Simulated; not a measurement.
## 1T-CaF2 monolayer in a perpendicular field

Aim: how the 1T-CaF2 monolayer screens a field along its normal, and what the field does to its bands. A positive field points along +c.

Main program and level: unnamed code; plane-wave DFT, LDA, built-in PAW, in the first sound run; inputs show where later runs differ.

### Step 1. Set-up

The cell holds 3 atoms: 2 F and 1 Ca. Cell: a = 3.580 Å, b = 3.580 Å, c = 34.638 Å, α = 90.0°, β = 90.0°, γ = 120.0°. Vacuum lies along c.

### Step 2. Relaxation

The starting cell is a guess, so the in-plane lattice and the atoms are relaxed first, with the slab cut off from its images along the normal.

The input, input.yaml:

```yaml
crystal:
  lattice:
    - [3.58, 0.0, 0.0]
    - [-1.79, 3.1003709455, 0.0]
    - [0.0, 0.0, 34.6379452315]
  atoms:
    - { symbol: F, position: [0.6666666667, 0.3333333333, 0.4734691937] }
    - { symbol: Ca, position: [0.0, 0.0, 0.5] }
    - { symbol: F, position: [0.3333333333, 0.6666666667, 0.5265308063] }
  periodic: [true, true, false]
kpoints:
  mp_grid: { grid: [12, 12, 1] }
hamiltonian:
  xc: lda
scf:
  occupations: { method: fermi_dirac, width: 0.05 }
  convergence: { dr2_threshold: 1.0e-09 }
relax:
  f_tol: 0.004
  max_steps: 90
  cell: {}
output:
  write_potential: true
  write_density: true
  volumetric_format: npy
```

Command:

```console
> dft run input.yaml --threads 2 --pin off --max-ram 3072MiB --backend cpu --events-out ev --progress --plain --runs-dir out
```

Numbers of over 12 decimals in the logs are rounded to 6 here.

Log:

```text
Warning: relax.cell: scf.convergence.dr2_threshold = 1e-9 eV is looser than the 2.14076305923e-10 eV advised for a relaxation that steers and ends on the stress (1e-10 eV for each atom of the cell: 3, times the square of relax.cell.stress_2d_tol = 0.05 N/m over 11.8 Å (the atoms' height at the walk's start and 5 Å past either face), 4.224e-2 GPa, over a crystal's default 0.05). What an SCF threshold leaves in a stress goes as its square root, and in the free energy as the threshold itself, and one threshold admits the most on a small cell: [figures from the program's tests cut] Set scf.convergence.dr2_threshold to 2.14076305923e-10 eV or tighter. [rest of the remark cut]
Engine: dft, aarch64-unknown-linux-gnu
Pseudopotentials: kind: paw
Pseudopotential: F, paw, valence charge 7, recommended cutoff 420 eV (normal), F.paw
Pseudopotential: Ca, paw, valence charge 10, recommended cutoff 420 eV (normal), Ca.paw
Functional definition: SPW92
  exchange = slater_x
  correlation = pw_c
Crystal: 3 atoms, lattice volume = 384.458 Å³
Basis set: ecut = 420 eV, 7405 PW (Γ)
Bands: 16, of which v1, the nominal top of the filled ones, is band 12 counted from 1 (11 counted from 0)
Symmetry: 12 space group operations
Space group: P-3m1 (ITA 164), of the structure as read, at distance tolerance 7.3e-5 Å
k-points: 19 of 144
Non-local potential: F, projectors of the file, l = 0: 2, l = 1: 2, l = 2: 1
Non-local potential: Ca, projectors of the file, l = 0: 3, l = 1: 2, l = 2: 2
PAW form: soft (Blöchl's): semilocal exchange-correlation on the pseudo side does not see the compensation charge
PAW frozen core: F, regenerated for the run's functional, and the local potential with it (the file was generated under x = pbe(κ = 0.804, μ = 0.219515), c = pbe(β = 0.066725))
PAW frozen core: Ca, regenerated for the run's functional, and the local potential with it (the file was generated under x = pbe(κ = 0.804, μ = 0.219515), c = pbe(β = 0.066725))
PAW one-centre angular grid: F, 110 points (default); XC on 64 Gauss nodes
PAW one-centre angular grid: Ca, 110 points (default); XC on 64 Gauss nodes
Initial density: superposition of atomic densities (neutral atoms: chi_scale 0, normalization atom), corrected by the library's trained network
Initial wavefunctions: pseudopotential atomic-orbital guess
Functional: x = slater, c = lda
SCF iter   1: F=—  HF=-3365.974523 eV  |F-HF|=—  |Δ(HF+E_count)|=         —  Δρ=5.19e-3  dr2=7.41e-2  ethr=1.77e-3  ⟨swp⟩=15.4  Hψ=3295  notcnv=0
preconditioner: auto → Resta (q_TF=auto, 1.718 Å⁻¹)  ε∞=1.3  [insulator: Δε(μ)=6.903 eV  Ē_g=17.444 eV  σ=0.050 eV  W_gap=1.00  n_scr=18 (ndim 8)  ℏωp=8.9 eV  f_vac=0.861  D(μ)=0.00/eV (n_scr^D=0)  ε∞_Penn≈1.3  vacuum switching on, ρ_ref=2.2e-2 e/Å³]
SCF iter   2: F=—  HF=-3365.954000 eV  |F-HF|=—  |Δ(HF+E_count)|=   2.05e-2  Δρ=2.40e-3  dr2=9.81e-3  ethr=3.09e-4  ⟨swp⟩=3.2  Hψ=781  notcnv=0
SCF iter   3: F=—  HF=-3365.951150 eV  |F-HF|=—  |Δ(HF+E_count)|=   2.85e-3  Δρ=6.29e-4  dr2=1.11e-3  ethr=4.09e-5  ⟨swp⟩=3.2  Hψ=720  notcnv=0
SCF iter   4: F=—  HF=-3365.951173 eV  |F-HF|=—  |Δ(HF+E_count)|=   2.35e-5  Δρ=1.95e-4  dr2=6.12e-5  ethr=4.61e-6  ⟨swp⟩=2.5  Hψ=544  notcnv=0
SCF iter   5: F=—  HF=-3365.951200 eV  |F-HF|=—  |Δ(HF+E_count)|=   2.71e-5  Δρ=3.22e-5  dr2=1.88e-6  ethr=2.55e-7  ⟨swp⟩=3.5  Hψ=710  notcnv=0
SCF iter   6: F=—  HF=-3365.951249 eV  |F-HF|=—  |Δ(HF+E_count)|=   4.86e-5  Δρ=2.96e-6  dr2=1.94e-8  ethr=7.82e-9  ⟨swp⟩=3.1  Hψ=608  notcnv=0
SCF iter   7: F=—  HF=-3365.951249 eV  |F-HF|=—  |Δ(HF+E_count)|=   2.63e-8  Δρ=6.22e-7  dr2=1.01e-9  ethr=4.17e-12  ⟨swp⟩=11.2  Hψ=2308  notcnv=0
SCF iter   8: F=-3365.951249 eV  HF=-3365.951249 eV  |F-HF|=3.96e-11  |Δ(HF+E_count)|=  1.62e-10  Δρ=7.35e-8  dr2=8.56e-12  ethr=4.17e-12  ⟨swp⟩=8.8  Hψ=1795  notcnv=0
SCF 1 converged in 8 iterations: F = -3365.951249 eV  dr2 = 8.56e-12
  greatest PAW one-centre occupation: 0.996 electrons in one spin orbital (limit 2), on the Ca atom at site 1 (counted from 0), in its partial waves of l = 0
relax step   1: F+E_penalty+E_count = -3365.95124903 eV  Δ(F+E_penalty+E_count) = +0.000e0 eV  max|allowed force component| = 1.916e-1 eV/Å  Δτ_max = 0.0000 Å  P = -1.832 N/m  Ω = 384.458 Å³  fix = [c, alpha, beta]  reactions: c +0.000 N/m  (8 SCF iters, accepted)
Crystal: 3 atoms, lattice volume = 377.803 Å³
Basis set: ecut = 420 eV, 7309 PW (Γ)
Initial density: handed on by an earlier stage of this run
Initial wavefunctions: those handed on with the density
iter 1 solved again at ethr=1.35e-5 eV; its pass at ethr=3.10e-3 eV (dr2=3.24e-3 eV) is discarded
SCF iter   1: F=—  HF=-3365.974539 eV  |F-HF|=—  |Δ(HF+E_count)|=         —  Δρ=7.54e-4  dr2=3.47e-3  ethr=1.35e-5  ⟨swp⟩=2.0  Hψ=2349  notcnv=0
preconditioner: auto → Resta (q_TF=auto, 1.723 Å⁻¹)  ε∞=1.3  [insulator: Δε(μ)=7.248 eV  Ē_g=17.726 eV  σ=0.050 eV  W_gap=1.00  n_scr=18 (ndim 8)  ℏωp=9.0 eV  f_vac=0.860  D(μ)=0.00/eV (n_scr^D=0)  ε∞_Penn≈1.3  vacuum switching on, ρ_ref=2.3e-2 e/Å³]
SCF iter   2: F=—  HF=-3365.973117 eV  |F-HF|=—  |Δ(HF+E_count)|=   1.42e-3  Δρ=2.69e-4  dr2=3.61e-4  ethr=1.35e-5  ⟨swp⟩=2.2  Hψ=480  notcnv=0
SCF iter   3: F=—  HF=-3365.973020 eV  |F-HF|=—  |Δ(HF+E_count)|=   9.68e-5  Δρ=2.12e-4  dr2=1.21e-4  ethr=1.51e-6  ⟨swp⟩=3.3  Hψ=624  notcnv=0
SCF iter   4: F=—  HF=-3365.972989 eV  |F-HF|=—  |Δ(HF+E_count)|=   3.14e-5  Δρ=4.09e-5  dr2=3.92e-6  ethr=5.05e-7  ⟨swp⟩=2.6  Hψ=498  notcnv=0
SCF iter   5: F=—  HF=-3365.972989 eV  |F-HF|=—  |Δ(HF+E_count)|=   4.52e-7  Δρ=5.79e-6  dr2=8.34e-8  ethr=1.63e-8  ⟨swp⟩=3.0  Hψ=641  notcnv=0
SCF iter   6: F=—  HF=-3365.973032 eV  |F-HF|=—  |Δ(HF+E_count)|=   4.36e-5  Δρ=2.27e-6  dr2=1.00e-8  ethr=3.48e-10  ⟨swp⟩=2.9  Hψ=614  notcnv=0
SCF iter   7: F=-3365.973032 eV  HF=-3365.973032 eV  |F-HF|=3.47e-10  |Δ(HF+E_count)|=   4.36e-9  Δρ=4.93e-7  dr2=4.66e-10  ethr=4.17e-12  ⟨swp⟩=8.9  Hψ=2499  notcnv=0
SCF 2 converged in 7 iterations: F = -3365.973032 eV  dr2 = 4.66e-10
relax step   2: F+E_penalty+E_count = -3365.97303218 eV  Δ(F+E_penalty+E_count) = -2.178e-2 eV  max|allowed force component| = 2.001e-2 eV/Å  Δτ_max = 0.0118 Å  P = -0.757 N/m  Ω = 377.803 Å³  energy of the carried Pulay correction = +3.615e-3 eV  fix = [c, alpha, beta]  reactions: c -0.000 N/m  (7 SCF iters, accepted)
Crystal: 3 atoms, lattice volume = 370.895 Å³
Basis set: ecut = 420 eV, 7189 PW (Γ)
iter 1 solved again at ethr=3.30e-6 eV; its pass at ethr=3.10e-3 eV (dr2=7.91e-4 eV) is discarded
SCF iter   1: F=—  HF=-3365.981577 eV  |F-HF|=—  |Δ(HF+E_count)|=         —  Δρ=4.89e-4  dr2=8.81e-4  ethr=3.30e-6  ⟨swp⟩=3.3  Hψ=2571  notcnv=0
preconditioner: auto → Resta (q_TF=auto, 1.729 Å⁻¹)  ε∞=1.3  [insulator: Δε(μ)=7.311 eV  Ē_g=17.790 eV  σ=0.050 eV  W_gap=1.00  n_scr=18 (ndim 8)  ℏωp=9.0 eV  f_vac=0.859  D(μ)=0.00/eV (n_scr^D=0)  ε∞_Penn≈1.3  vacuum switching on, ρ_ref=2.3e-2 e/Å³]
SCF iter   2: F=—  HF=-3365.981438 eV  |F-HF|=—  |Δ(HF+E_count)|=   1.39e-4  Δρ=2.97e-4  dr2=1.89e-4  ethr=3.30e-6  ⟨swp⟩=2.0  Hψ=517  notcnv=0
SCF iter   3: F=—  HF=-3365.981410 eV  |F-HF|=—  |Δ(HF+E_count)|=   2.81e-5  Δρ=1.02e-4  dr2=4.14e-5  ethr=7.88e-7  ⟨swp⟩=3.3  Hψ=604  notcnv=0
SCF iter   4: F=—  HF=-3365.981411 eV  |F-HF|=—  |Δ(HF+E_count)|=   1.74e-6  Δρ=4.15e-5  dr2=7.52e-6  ethr=1.72e-7  ⟨swp⟩=2.2  Hψ=402  notcnv=0
SCF iter   5: F=—  HF=-3365.981416 eV  |F-HF|=—  |Δ(HF+E_count)|=   4.92e-6  Δρ=8.02e-6  dr2=2.72e-7  ethr=3.13e-8  ⟨swp⟩=2.6  Hψ=533  notcnv=0
SCF iter   6: F=—  HF=-3365.981457 eV  |F-HF|=—  |Δ(HF+E_count)|=   4.10e-5  Δρ=2.63e-6  dr2=2.09e-8  ethr=1.13e-9  ⟨swp⟩=2.5  Hψ=511  notcnv=0
SCF iter   7: F=-3365.981457 eV  HF=-3365.981457 eV  |F-HF|=3.78e-10  |Δ(HF+E_count)|=   3.91e-9  Δρ=4.58e-7  dr2=4.44e-10  ethr=4.17e-12  ⟨swp⟩=9.3  Hψ=2546  notcnv=0
SCF 3 converged in 7 iterations: F = -3365.981457 eV  dr2 = 4.44e-10
relax step   3: F+E_penalty+E_count = -3365.98145727 eV  Δ(F+E_penalty+E_count) = -8.425e-3 eV  max|allowed force component| = 1.675e-2 eV/Å  Δτ_max = 0.0121 Å  P = +0.017 N/m  Ω = 370.895 Å³  energy of the carried Pulay correction = +7.436e-3 eV  fix = [c, alpha, beta]  reactions: c +0.000 N/m  (7 SCF iters, accepted)
[...]
relax step   4: F+E_penalty+E_count = -3365.98168982 eV  Δ(F+E_penalty+E_count) = -2.326e-4 eV  max|allowed force component| = 1.351e-3 eV/Å  Δτ_max = 0.0036 Å  P = -0.003 N/m  Ω = 370.570 Å³  energy of the carried Pulay correction = +7.617e-3 eV  fix = [c, alpha, beta]  reactions: c -0.000 N/m  (6 SCF iters, accepted)
[...]
relax step   5: F+E_penalty+E_count = -3365.97577074 eV  Δ(F+E_penalty+E_count) = +5.919e-3 eV  max|allowed force component| = 1.629e-3 eV/Å  Δτ_max = 0.0000 Å  P = -0.133 N/m  Ω = 370.570 Å³  fix = [c, alpha, beta]  reactions: c -0.000 N/m  stress off target by 1.33e-1 N/m on what of the cell is left free  SCF on the basis re-selected at this cell (its energy is not comparable with the rows above)  (5 SCF iters)
[...]
relax step   6: F+E_penalty+E_count = -3365.97656704 eV  Δ(F+E_penalty+E_count) = -7.963e-4 eV  max|allowed force component| = 5.520e-4 eV/Å  Δτ_max = 0.0027 Å  P = -0.011 N/m  Ω = 369.395 Å³  energy of the carried Pulay correction = +6.458e-4 eV  fix = [c, alpha, beta]  reactions: c -0.000 N/m  (6 SCF iters, accepted)
iter 1 solved again at ethr=6.46e-6 eV; its pass at ethr=3.10e-3 eV (dr2=1.55e-3 eV) is discarded
SCF iter   1: F=—  HF=-3365.975859 eV  |F-HF|=—  |Δ(HF+E_count)|=         —  Δρ=1.46e-5  dr2=1.23e-7  ethr=6.46e-6  ⟨swp⟩=3.7  Hψ=4340  notcnv=0
eigensolver tolerance schedule: the retry pair's looser diagonalisation over-reported the residual by 12658.22 of it (diagonalisation noise at an unbounded share of the residual, at the tolerance the schedule requests for it); recorded, not acted on — ethr = c·dr2/N_el stays at c = 1.0e-1
preconditioner: auto → Resta (q_TF=auto, 1.730 Å⁻¹)  ε∞=1.3  [insulator: Δε(μ)=7.333 eV  Ē_g=17.805 eV  σ=0.050 eV  W_gap=1.00  n_scr=18 (ndim 8)  ℏωp=9.1 eV  f_vac=0.860  D(μ)=0.00/eV (n_scr^D=0)  ε∞_Penn≈1.3  vacuum switching on, ρ_ref=2.3e-2 e/Å³]
SCF iter   2: F=—  HF=-3365.975905 eV  |F-HF|=—  |Δ(HF+E_count)|=   4.62e-5  Δρ=6.35e-6  dr2=5.33e-8  ethr=5.10e-10  ⟨swp⟩=5.1  Hψ=1026  notcnv=0
SCF iter   3: F=—  HF=-3365.975905 eV  |F-HF|=—  |Δ(HF+E_count)|=   5.69e-9  Δρ=3.60e-6  dr2=7.88e-9  ethr=2.22e-10  ⟨swp⟩=2.5  Hψ=481  notcnv=0
SCF iter   4: F=-3365.975905 eV  HF=-3365.975905 eV  |F-HF|=5.96e-11  |Δ(HF+E_count)|=  8.84e-10  Δρ=2.40e-7  dr2=5.40e-11  ethr=4.17e-12  ⟨swp⟩=19.6  Hψ=3176  notcnv=0
SCF 7 converged in 4 iterations: F = -3365.975905 eV  dr2 = 5.40e-11
relax step   7: F+E_penalty+E_count = -3365.97590513 eV  Δ(F+E_penalty+E_count) = +6.619e-4 eV  max|allowed force component| = 5.319e-4 eV/Å  Δτ_max = 0.0000 Å  P = -0.019 N/m  Ω = 369.395 Å³  fix = [c, alpha, beta]  reactions: c -0.000 N/m  stress off target by 1.91e-2 N/m on what of the cell is left free  SCF on the basis re-selected at this cell (its energy is not comparable with the rows above)  (4 SCF iters)
basis re-selected at this cell: Δ(F+E_penalty+E_count) = +6.619e-4 eV, ΔP = -0.008 N/m vs the last step (what re-selecting the basis moved, of the pressure what is left beyond the Pulay correction that the steps carried, after the strain that the cell walked since its last selection, with what the two solves' SCF thresholds leave and, on support functions, any second-order correction that the steps lacked; it is no m [...]
WARN: The output density's exchange-correlation potential varies sharply where the density is thin. Do not read a vacuum level from v_tot or v_xc, or from such a field of the output density. On a cell that repeats whose density bears no net charge and no dipole along the vacuum's axis use v_es (v_loc + v_h of the components); under efield.dipole_correction with no amplitude use v_es + v_field, which holds any externa [...]
SCF converged after 4 iterations
Free energy (F): -3365.975905 eV
Harris-Foulkes:  -3365.975905 eV  (|F-HF|=5.96e-11)
Internal energy: -3365.975905 eV  (E = F + TS)
E sigma→0 (E₀):  -3365.975905 eV
Fermi energy:    -5.435583 eV
--- Per-component energies (eV) ---
  E_band       = -472.469463
  E_kinetic    = 691.144658
  E_local      = -39496.070116  (includes V_loc(G=0)·N_el)
  E_nonlocal   = 218.471263
  E_hartree    = 19344.123631
  E_xc         = -292.754007
  E_vxc        = -373.981570  (∫ρ·V_xc dr)
  E_paw        = -1191.556052  (= ΣΔE_a)
  E_vpaw       = -200.285157  (= ΣTr[D̂ρ^β])
  E_aug_tail   = 0.004035  (compensation charges beyond the density's cutoff)
  E_ewald      = 17360.151013
  E_core_change = 0.509669  (= ΣΔE_core)
  E_smearing   = -0.000000  (= −TS)
  E_closure    = 0.000000  (closes the sum)
  Σ components = -3365.975905   (vs F -3365.975905, Δ=0.00e0)
--- Forces (eV/Å), atoms counted from 1 ---
  atom   1  F      0.00000000     0.00000000    -0.00053193
  atom   2  Ca     0.00000000    -0.00000000     0.00000000
  atom   3  F      0.00000000    -0.00000000     0.00053193
  max |Σ_I F_I| component: 6.94e-18 eV/Å
--- 2D stress c σ (N/m, compression-positive) ---
       -0.019067      -0.000000      -0.000000
        0.000000      -0.019067       0.000000
       -0.000000       0.000000      -0.000000
  P = ½ c Tr σ = -0.0191 N/m
--- Band table (eV; the first three rows and the last of 19) ---
  k-point 0: bands = [... 8 lower, -10.5060, -9.4355, -9.3361, -9.3361, -1.8602 (-1.8602°), -0.7033 (-0.7033°), 0.0559, 0.1287]
  k-point 1: bands = [... 8 lower, -10.4912, -9.4200, -9.3840, -9.3604, -1.7151 (-1.7151°), -0.6302 (-0.6302°), 0.1694, 0.2269]
  k-point 2: bands = [... 8 lower, -10.4685, -9.5635, -9.4279, -9.3056, -1.3249 (-1.3249°), -0.4379 (-0.4379°), 0.2599, 0.5067]
  k-point 18: bands = [... 8 lower, -10.3565, -9.5035, -9.5035, -9.4710, 0.0537, 0.3178, 0.3178, 2.1762]
  ° read free of the cell's end (the report's vacuum.weakly_bound_levels)
--- Relaxed structure (5 steps of the walk, 5 accepted, 2 SCFs on fresh bases) ---
  F+E_penalty+E_count = -3365.97590513 eV   max|allowed force component| = 5.319e-4 eV/Å   (the final SCF, on the basis selected at the relaxed cell)
  cell:  # Å, volume = 369.3952 Å³
    - [3.509169, 0, 0]
    - [-1.754584, 3.039029, 0]
    - [0, 0, 34.6379452315]
  atoms:
    - { symbol: F, position: [0.666667, 0.333333, 0.473279] }
    - { symbol: Ca, position: [0, 0, 0.500000] }
    - { symbol: F, position: [0.333333, 0.666667, 0.526721] }
```

It took 26 s on 2 threads of Arm Neoverse V1, shared host; peak memory 0.5 GiB.

Relaxation path:

| step | energy less that of the first step (eV) | largest force component (eV/Å) | volume (Å³) |
| --- | --- | --- | --- |
| 1 | 0.0000 | 0.1916 | 384.46 |
| 2 | -0.0218 | 0.0200 | 377.80 |
| 3 | -0.0302 | 0.0168 | 370.89 |
| 4 | -0.0304 | 0.0014 | 370.57 |
| 5* | -0.0245 | 0.0016 | 370.57 |
| 6 | -0.0253 | 0.0006 | 369.40 |
| 7* | -0.0247 | 0.0005 | 369.40 |

Relaxation steps marked * repeat the geometry before them on a plane-wave basis chosen anew for their cell, so energy and pressure can jump there.

Forces are held to the 12 operations that the run works with; a distortion that breaks them can't arise in this run.

| cell as run | before | after | change |
| --- | --- | --- | --- |
| a (Å) | 3.580 | 3.509 | -2.0 % |
| b (Å) | 3.580 | 3.509 | -2.0 % |

Final coordinates:

```cif
data_structure
_symmetry_space_group_name_H-M 'P 1'
_symmetry_Int_Tables_number 1
_cell_length_a 3.5092
_cell_length_b 3.5092
_cell_length_c 34.6379
_cell_angle_alpha 90.000
_cell_angle_beta 90.000
_cell_angle_gamma 120.000
_cell_volume 369.40
loop_
_atom_site_label
_atom_site_type_symbol
_atom_site_fract_x
_atom_site_fract_y
_atom_site_fract_z
_atom_site_occupancy
F1 F 0.66667 0.33333 0.47328 1
Ca2 Ca 0.00000 0.00000 0.50000 1
F3 F 0.33333 0.66667 0.52672 1
```

This step gave:

| Item | Value |
| --- | --- |
| gap on the k-mesh | 7.333 eV |

The lattice constant a goes from 3.580 to 3.509 Å.

[end of part 1 of 4]

[Logs are printed without paths, hosts, clocks, repeated set-up lines and the standing remarks that a program may print on its own settings, such as how far it seeks lower states.]

[Hosts, paths, dates, database ids (printed as entryN), source tags and the programs' standing remarks are cut or masked in the printed files.]

[Maps of the electrostatic potential energy from the program leave out the sawtooth potential of an applied field or a dipole correction, so their vacuum need not be flat; planar profiles and work functions include it.]
